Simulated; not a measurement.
# What other settings do to the phonons of CuAs3 (built on the sites of a database entry of Sb3Au)

Aim: a phonon run on CuAs3 (built on the sites of a database entry of Sb3Au) at the usual settings, then tests of other inputs against it.

Program: an electronic-structure code. Level of theory: DFT PBEsol, scalar-relativistic, plane waves, PAW. Results are calculated unless marked as measured.

The structure was built from a prototype and need not be the compound's stable phase.

## Step 1: Starting point

It takes space group Im-3m (No. 229, cubic). Conventional cell: a = 5.179 Å, b = 5.179 Å, c = 5.179 Å, α = 90.00°, β = 90.00°, γ = 90.00°. As has 2 Cu at 2.59 Å and 4 As at 2.59 Å nearest. Nearest to Cu lie 6 As at 2.59 Å. Farther neighbours are not listed.

## Step 2: Modes at Γ

The cell comes from relaxations at this level that are not shown. The zone centre comes first: it holds the modes that light can see, as far as symmetry allows. No field response is asked, since the mesh shows no gap.

File input.yaml:

```yaml
crystal:
  lattice:
    - [-2.5894909673, 2.5894909673, 2.5894909673]
    - [2.5894909673, -2.5894909673, 2.5894909673]
    - [2.5894909673, 2.5894909673, -2.5894909673]
  atoms:
    - { symbol: As, position: [0.0, 0.5, 0.5] }
    - { symbol: As, position: [0.5, 0.0, 0.5] }
    - { symbol: As, position: [0.5, 0.5, 0.0] }
    - { symbol: Cu, position: [0.0, 0.0, 0.0] }
kpoints:
  mp_grid: { grid: [10, 10, 10] }
hamiltonian:
  xc: pbesol
scf:
  occupations: { method: methfessel_paxton, width: 0.15 }
output:
  eigenvalues: true
phonons:
  method: dfpt
```

Command:

```console
$ dft run input.yaml --threads 8 --pin off --max-ram 14336MiB --backend cpu --events-out ev --progress --plain --runs-dir out
```

Numbers of over 12 decimals in the logs are rounded to 6 here.

Output:

```text
zone centre: on kpoints.mp_grid the ground state, and the responses unless they are solved on pairs of k-points, stand on 171 of the mesh's 1000 k-points, reduced under 8 symmetry operations, with k and −k counted as one. Each operation leaves every solved displacement unchanged or reverses it
Engine: dft, aarch64-unknown-linux-gnu
Pseudopotentials: kind: paw
Pseudopotential: As, paw, valence charge 15, recommended cutoff 420 eV (normal), As.paw
Pseudopotential: Cu, paw, valence charge 19, recommended cutoff 420 eV (normal), Cu.paw
Functional definition: PBEsol
  exchange = pbesol_x
  correlation = pbesol_c
Crystal: 4 atoms, lattice volume = 69.455 Å³
Basis set: ecut = 420 eV, 1409 PW (Γ), exchange–correlation on 60×60×60 points (8 copies of the dense FFT grid, shifted against one another)
Bands: 39, of which v1, the nominal top of the filled ones, is band 32 counted from 1 (31 counted from 0)
Symmetry: 48 space group operations
k-points: 171 of 1000 (irreducible under 8 space group operations)
Non-local potential: As, projectors of the file, l = 0: 2, l = 1: 2, l = 2: 3, l = 3: 1
Non-local potential: Cu, projectors of the file, l = 0: 3, l = 1: 2, l = 2: 3, l = 3: 1
PAW form: soft (Blöchl's): semilocal exchange-correlation on the pseudo side does not see the compensation charge
PAW frozen core: As, regenerated for the run's functional, and the local potential with it (the file was generated under x = pbe(κ = 0.804, μ = 0.219515), c = pbe(β = 0.066725))
PAW frozen core: Cu, regenerated for the run's functional, and the local potential with it (the file was generated under x = pbe(κ = 0.804, μ = 0.219515), c = pbe(β = 0.066725))
PAW one-centre angular grid: As, 590 points (default); XC on 64 Gauss nodes
PAW one-centre angular grid: Cu, 590 points (default); XC on 64 Gauss nodes
Initial density: superposition of atomic densities (neutral atoms: chi_scale 0, normalization atom), corrected by the library's trained network
Initial wavefunctions: pseudopotential atomic-orbital guess
Functional: x = pbesol(κ = 0.804, μ = 0.123457), c = pbesol(β = 0.046)
SCF iter   1: F=—  HF=-21027.247519 eV  |F-HF|=—  |Δ(HF+E_count)|=         —  Δρ=7.31e-3  dr2=2.07e-2  ethr=1.77e-3  ⟨swp⟩=5.4  Hψ=22992  notcnv=0  defer=40
preconditioner: auto → Kerker (q_TF=auto, 2.691 Å⁻¹)  [metal: Δε(μ)=0.011 eV  Ē_g=9.381 eV  σ=0.150 eV  W_gap=0.06  n_scr=18 (ndim 8)  ℏωp=22.7 eV  f_vac=0.000  D(μ)=2.13/eV (n_scr^D=12)]
SCF iter   2: F=—  HF=-21027.243869 eV  |F-HF|=—  |Δ(HF+E_count)|=   3.65e-3  S|Δr|=    0.00e0  Δρ=1.14e-3  dr2=7.12e-4  ethr=3.23e-5  ⟨swp⟩=3.0  Hψ=14073  notcnv=0  defer=40
SCF iter   3: F=—  HF=-21027.243820 eV  |F-HF|=—  |Δ(HF+E_count)|=   4.88e-5  S|Δr|=    0.00e0  Δρ=9.85e-4  dr2=5.27e-4  ethr=1.11e-6  ⟨swp⟩=2.0  Hψ=7160  notcnv=0  defer=40
SCF iter   4: F=—  HF=-21027.243749 eV  |F-HF|=—  |Δ(HF+E_count)|=   7.06e-5  S|Δr|=    0.00e0  Δρ=1.66e-4  dr2=1.82e-5  ethr=8.23e-7  ⟨swp⟩=2.0  Hψ=6992  notcnv=0  defer=40
SCF iter   5: F=—  HF=-21027.243751 eV  |F-HF|=—  |Δ(HF+E_count)|=   1.64e-6  S|Δr|=    0.00e0  Δρ=8.02e-5  dr2=5.28e-6  ethr=2.84e-8  ⟨swp⟩=2.0  Hψ=11215  notcnv=0  defer=40
SCF iter   6: F=—  HF=-21027.243751 eV  |F-HF|=—  |Δ(HF+E_count)|=   5.33e-7  S|Δr|=    0.00e0  Δρ=3.34e-5  dr2=8.44e-7  ethr=8.24e-9  ⟨swp⟩=2.0  Hψ=11544  notcnv=0  defer=40
SCF iter   7: F=—  HF=-21027.243751 eV  |F-HF|=—  |Δ(HF+E_count)|=   1.24e-7  S|Δr|=    0.00e0  Δρ=8.37e-6  dr2=5.81e-8  ethr=1.32e-9  ⟨swp⟩=2.0  Hψ=11783  notcnv=0  defer=40
SCF iter   8: F=—  HF=-21027.243751 eV  |F-HF|=—  |Δ(HF+E_count)|=   3.21e-9  S|Δr|=    0.00e0  Δρ=1.45e-6  dr2=1.49e-9  ethr=9.08e-11  ⟨swp⟩=2.0  Hψ=11732  notcnv=0  defer=40
SCF iter   9: F=—  HF=-21027.243751 eV  |F-HF|=—  |Δ(HF+E_count)|=  9.46e-11  S|Δr|=    0.00e0  Δρ=3.13e-7  dr2=4.11e-11  ethr=2.33e-12  ⟨swp⟩=2.0  Hψ=11215  notcnv=0  defer=40
SCF iter  10: F=-21027.243751 eV  HF=-21027.243751 eV  |F-HF|=7.28e-12  |Δ(HF+E_count)|=  3.64e-12  S|Δr|=    0.00e0  Δρ=4.33e-8  dr2=1.83e-12  ethr=1.00e-12  ⟨swp⟩=8.5  Hψ=32930  notcnv=0
SCF 1 converged in 10 iterations: F = -21027.243751 eV  dr2 = 1.83e-12
  greatest PAW one-centre occupation: 1.000 electrons in one spin orbital (limit 2), on the Cu atom at site 3 (counted from 0), in its partial waves of l = 0
DFPT response loops at Γ: preconditioner auto → Kerker (q_TF=auto, 2.691 Å⁻¹) (partly filled bands, converged f_vac=0.000); β = 1.00, the filter's whole step (`scf.mixing.beta` (0.50) is not read by the response loops under this deck's `scf.mixing.preconditioner`; to damp them name `kerker` or `kerker_dos`, under which they read `scf.mixing.beta`, and type it under 1.00, their step now; both keys bind the ground state too); Broyden in place of MSR1
SCF converged after 10 iterations
Stability not checked: this state was not tested for a lower state beside it, because cold or Methfessel-Paxton smearing, or corrected tetrahedra, fill the levels in a way that the test cannot read (fill_not_monotonic; see scf.lower_state_search)
Free energy (F): -21027.243751 eV
Harris-Foulkes:  -21027.243751 eV  (|F-HF|=7.28e-12)
Internal energy: -21027.241561 eV  (E = F + TS)
E sigma→0 (E₀):  -21027.243203 eV
Entropy (-TS):   -0.002189 eV (-0.547 meV/atom)
Fermi energy:    12.708496 eV
--- Per-component energies (eV) ---
  E_band       = -1035.433146
  E_kinetic    = 609.952146
  E_local      = -9216.782883  (includes V_loc(G=0)·N_el)
  E_nonlocal   = -1611.282800
  E_hartree    = 4647.422225
  E_xc         = -325.810245
  E_vxc        = -354.030155  (∫ρ·V_xc dr)
  E_paw        = -7006.296927  (= ΣΔE_a)
  E_vpaw       = 241.865831  (= ΣTr[D̂ρ^β])
  E_aug_tail   = 0.000301  (compensation charges beyond the density's cutoff)
  E_ewald      = -8127.548866
  E_core_change = 3.105488  (= ΣΔE_core)
  E_smearing   = -0.002189  (= −TS)
  E_closure    = 0.000000  (closes the sum)
  Σ components = -21027.243751   (vs F -21027.243751, Δ=0.00e0)
--- Band table (eV; the first three rows and the last of 171) ---
  k-point 0: bands = [... 28 lower, 10.0798, 10.0798, 10.8332, 10.8332, 10.8332, 13.5687, 16.4719, 16.4719, ... 3 higher]
  k-point 1: bands = [... 28 lower, 9.7522, 9.8744, 10.5644, 10.7360, 11.3435, 14.1218, 16.7047, 16.7310, ... 3 higher]
  k-point 2: bands = [... 28 lower, 9.9107, 10.0508, 10.4997, 10.5723, 12.2816, 15.0927, 17.0217, 17.2408, ... 3 higher]
  k-point 170: bands = [... 28 lower, 9.9706, 9.9706, 12.7150, 12.7150, 12.7150, 15.1968, 20.1738, 20.1738, ... 3 higher]
--- Phonons (Γ-DFPT): 3 representative perturbations + reference, on 171 of 1000 k-points (Σ response iterations 9) ---
  k mesh reduced under 8 symmetry operations, with k and −k counted as one. Each operation leaves every solved displacement unchanged or reverses it
  ASR residual: 1.855e-5 → 0.000e0 eV/Å²; symmetrization residual: 1.960e-5 eV/Å²
  ASR residual per site (eV/Å²): 1.85e-5 1.85e-5 1.85e-5 5.73e-6
  Γ frequencies (cm⁻¹): -51.01 -51.01 -51.01 0.00 0.00 0.00 91.53 91.53 91.53 149.85 149.85 149.85
  non-analytic LO–TO correction: not included (Born effective charges unavailable; polar crystals: no LO–TO splitting at Γ)
```

Elapsed: 27 s, on 8 threads of Arm Neoverse V2, shared host; peak memory 1.7 GiB.

This step gave:

```yaml
volume_per_atom: 17.36 Å³
gap_on_the_k_mesh: 0 eV
sum_rule_residual_before_enforcement: 1.85e-5 eV/Å²
point_group: m-3m
highest_optical_mode_at_the_zone_centre_no_lo_to_term: 149.8 cm⁻¹
lowest_optical_zone_centre_mode: -51.01 cm⁻¹
```

Patterns of degenerate modes are one choice out of their space. Modes at Γ, with each element's share of the kinetic energy (negative means imaginary):

| mode | frequency (cm⁻¹) | symmetry | As % | Cu % |
| --- | --- | --- | --- | --- |
| 1 | -51.0 | T2u | 100 | 0 |
| 2 | -51.0 | T2u | 100 | 0 |
| 3 | -51.0 | T2u | 100 | 0 |
| 4 | 0.0 | acoustic | 78 | 22 |
| 5 | 0.0 | acoustic | 78 | 22 |
| 6 | 0.0 | acoustic | 78 | 22 |
| 7 | 91.5 | T1u | 89 | 11 |
| 8 | 91.5 | T1u | 89 | 11 |
| 9 | 91.5 | T1u | 89 | 11 |
| 10 | 149.8 | T1u | 33 | 67 |
| 11 | 149.8 | T1u | 33 | 67 |
| 12 | 149.8 | T1u | 33 | 67 |

Displacements in mode 1 (-51.0 cm⁻¹), the largest set to 1:
```
As1  0.00 -0.49  1.00
As2 -0.46  0.00 -1.00
As3  0.46  0.49  0.00
Cu4  0.00  0.00  0.00
```

Displacements in mode 8 (91.5 cm⁻¹), the largest set to 1:
```
As1 -0.09  0.54 -0.74
As2  0.07 -0.73 -0.74
As3  0.07  0.54  1.00
Cu4 -0.05 -0.41  0.56
```

Before it was imposed, the acoustic sum rule was missed by 1.9e-5 eV/Å². Small misses are needed for a sound result but don't prove that mesh and cutoff are converged. The lowest optical mode is imaginary, 51.0i cm⁻¹, so the energy falls along it.

## Step 3: Response at finite wavevector

Stability and thermal properties need the whole zone. Linear response on a 2×2×2 q mesh gives force constants as far as a supercell of that size would.

input.yaml: that of step 2 with these lines changed.

```diff
@@ -20 +20,8 @@
   method: dfpt
+  qmesh: [2, 2, 2]
+  temperatures: { t_max: 1000, t_step: 50 }
+  qpath:
+    path:
+      - [[0.0, 0.0, 0.0], [0.5, -0.5, 0.5], [0.0, 0.0, 0.5], [0.0, 0.0, 0.0], [0.25, 0.25, 0.25], [0.5, -0.5, 0.5]]
+      - [[0.25, 0.25, 0.25], [0.0, 0.0, 0.5]]
+    npoints: 10
```

Output:

```text
[...]
Crystal: 4 atoms, lattice volume = 69.455 Å³
Basis set: ecut = 420 eV, 1409 PW (Γ), exchange–correlation on 60×60×60 points (8 copies of the dense FFT grid, shifted against one another)
Bands: 39, of which v1, the nominal top of the filled ones, is band 32 counted from 1 (31 counted from 0)
Symmetry: 48 space group operations
k-points: 47 of 1000
[...]
SCF iter   1: F=—  HF=-21027.247525 eV  |F-HF|=—  |Δ(HF+E_count)|=         —  Δρ=7.31e-3  dr2=2.07e-2  ethr=1.77e-3  ⟨swp⟩=5.4  Hψ=6293  notcnv=0  defer=11
[...]
SCF iter  10: F=-21027.243751 eV  HF=-21027.243751 eV  |F-HF|=3.64e-12  |Δ(HF+E_count)|=  7.28e-12  S|Δr|=    0.00e0  Δρ=4.34e-8  dr2=1.85e-12  ethr=1.00e-12  ⟨swp⟩=8.6  Hψ=9005  notcnv=0
SCF 1 converged in 10 iterations: F = -21027.243751 eV  dr2 = 1.85e-12
[...]
iter 1 solved again at ethr=2.41e-8 eV; its pass at ethr=3.10e-3 eV (dr2=1.55e-5 eV) is discarded
SCF iter   1: F=—  HF=-21027.243750 eV  |F-HF|=—  |Δ(HF+E_count)|=         —  Δρ=1.64e-7  dr2=1.35e-11  ethr=2.41e-8  ⟨swp⟩=3.2  Hψ=11373  notcnv=0
eigensolver tolerance schedule: the retry pair's looser diagonalisation over-reported the residual by 1145617.55 of it (diagonalisation noise at an unbounded share of the residual, at the tolerance the schedule requests for it); recorded, not acted on — ethr = c·dr2/N_el stays at c = 1.0e-1
[...]
SCF iter   2: F=—  HF=-21027.243751 eV  |F-HF|=—  |Δ(HF+E_count)|=   9.90e-7  S|Δr|=    0.00e0  Δρ=1.06e-7  dr2=3.25e-12  ethr=1.00e-12  ⟨swp⟩=3.3  Hψ=8520  notcnv=0
SCF iter   3: F=-21027.243751 eV  HF=-21027.243751 eV  |F-HF|=0.00e0  |Δ(HF+E_count)|=  3.64e-12  S|Δr|=    0.00e0  Δρ=4.78e-8  dr2=1.05e-12  ethr=1.00e-12  ⟨swp⟩=1.3  Hψ=3907  notcnv=0
SCF 2 converged in 3 iterations: F = -21027.243751 eV  dr2 = 1.05e-12
phonons: the bands overlap, so this run is a metal and interpolates without the dipole-dipole term. If the crystal is really an insulator or semiconductor, its LO-TO splitting is missing
NSCF: frozen V_eff on 47 k-points
[...]
DFPT response loops at q = (0, 0, 0) (fractional): preconditioner auto → Kerker (q_TF=auto, 2.691 Å⁻¹) (partly filled bands, converged f_vac=0.000); β = 1.00, the filter's whole step (`scf.mixing.beta` (0.50) is not read by the response loops under this deck's `scf.mixing.preconditioner`; to damp them name `kerker` or `kerker_dos`, under which they read `scf.mixing.beta`, and type it under 1.00, their step now; both keys bind the ground state too); Broyden in place of MSR1
[...]
SCF converged after 10 iterations
[...]
Free energy (F): -21027.243751 eV
[...]
Internal energy: -21027.241561 eV  (E = F + TS)
E sigma→0 (E₀):  -21027.243203 eV
Entropy (-TS):   -0.002189 eV (-0.547 meV/atom)
Fermi energy:    12.708496 eV
[...]
--- Band table (eV; the first three rows and the last of 47) ---
  k-point 0: bands = [... 28 lower, 10.0798, 10.0798, 10.8332, 10.8332, 10.8332, 13.5687, 16.4719, 16.4719, ... 3 higher]
  k-point 1: bands = [... 28 lower, 9.7522, 9.8744, 10.5644, 10.7360, 11.3435, 14.1218, 16.7047, 16.7310, ... 3 higher]
  k-point 2: bands = [... 28 lower, 9.9107, 10.0508, 10.4997, 10.5723, 12.2816, 15.0927, 17.0217, 17.2408, ... 3 higher]
  k-point 46: bands = [... 28 lower, 9.9706, 9.9706, 12.7150, 12.7150, 12.7150, 15.1968, 20.1738, 20.1738, ... 3 higher]
--- Phonons (Γ-DFPT): 3 representative perturbations + reference (Σ response iterations 9) ---
  ASR residual: 1.937e-5 → 0.000e0 eV/Å²; symmetrization residual: 1.990e-5 eV/Å²
  ASR residual per site (eV/Å²): 1.94e-5 1.94e-5 1.94e-5 7.23e-6
[...]
--- Phonons (arbitrary-q DFPT): 3 irreducible q on the 2×2×2 mesh ---
  q = [0.0000, 0.0000, 0.0000] (star 1, of the zone-centre solve; hermiticity 1.07e-5, symmetrization 1.02e-11): -51.01 -51.01 -51.01 -0.00 -0.00 0.00 91.53 91.53 91.53 149.85 149.85 149.85
  q = [0.0000, 0.0000, -0.5000] (star 6, 7 solved perturbations in 1752 linear systems a pass and spin channel, the states on 282 of 1000 k-point pairs; hermiticity 3.46e-6, symmetrization 7.15e-12): -119.13 -43.96 62.42 80.31 85.42 131.35 133.26 143.36 154.83 174.91 178.08 181.99
[...]
sum rule: each row above includes the acoustic sum rule's correction from the zone centre's row sums; it moved no ω² by more than (0.27 cm⁻¹)²
  mesh force constants: q→R imaginary residual 9.02e-18; ASR residual 1.937e-5 → 0.000e0 eV/Å²; symmetrization residual 6.217e-15 eV/Å²
  interpolated dispersion: 62 rows × 12 modes
  density of states and harmonic sums: on the 18×18×18 q-mesh, interpolated from the force constants of a 2×2×2 supercell (no non-analytic term)
  largest difference from the sums on the solved wave vectors: F 2.93e-1 eV, S 3.95e-4 and C_V 1.06e-4 eV/K
  zero-point energy: 0.076085 eV/cell   skipped modes (ω ≤ 0): 283, of them read as no rigid motion or as one in doubt: 280 (1.434e0 modes/cell left out, lowest -119.13 cm⁻¹)   left out of the sums: 1.20e-1 of the cell's modes: C_V's classical limit lies that fraction below 3 k_B per atom; for a crystal, a wire or a layer, F and S can be off by more, and a phonons.interpolated_qmesh denser along its periods is the remedy for the sampling
```

Run time: 1.7 min. Hardware: 8 threads; peak memory 2.1 GiB.

This step gave:

```yaml
sum_rule_residual_before_enforcement: 1.94e-5 eV/Å²
lowest_frequency_on_the_path: -119.1 cm⁻¹
highest_frequency_on_the_path_or_at_a_solved_wavevector: 188.9 cm⁻¹
lowest_mode_on_the_q_mesh_acoustic_modes_at_gamma_apart: -119.1 cm⁻¹
```

Frequencies (cm⁻¹) solved at each irreducible wavevector; negative means imaginary. Frequencies by wavevector, by row:

| q in reciprocal lattice units | star | mode 1 | mode 2 | mode 3 | mode 4 | mode 10 | mode 11 | mode 12 |
| --- | --- | --- | --- | --- | --- | --- | --- | --- |
| 0 0 0 | 1 | -51 | -51 | -51 | 0 | 149.8 | 149.8 | 149.8 |
| 0 0 -0.5 | 6 | -119.1 | -44 | 62.4 | 80.3 | 174.9 | 178.1 | 182 |
| -0.5 -0.5 -0.5 | 1 | -23.3 | -23.3 | -23.3 | 44.1 | 159 | 159 | 159 |

Symmetry leaves 3 wavevectors to solve. The lowest mode among them, the acoustic zeros apart, lies at q = (0, 0, -0.5) and is imaginary, 119.1i cm⁻¹, so the energy falls along it.

(Part 1 of 2 ends here.)

[Logs are printed without paths, hosts, clocks, repeated set-up lines and the standing remarks that a program may print on its own settings, such as how far it seeks lower states.]

[Hosts, paths, dates, database ids (printed as entryN), source tags and the programs' standing remarks are cut or masked in the printed files.]
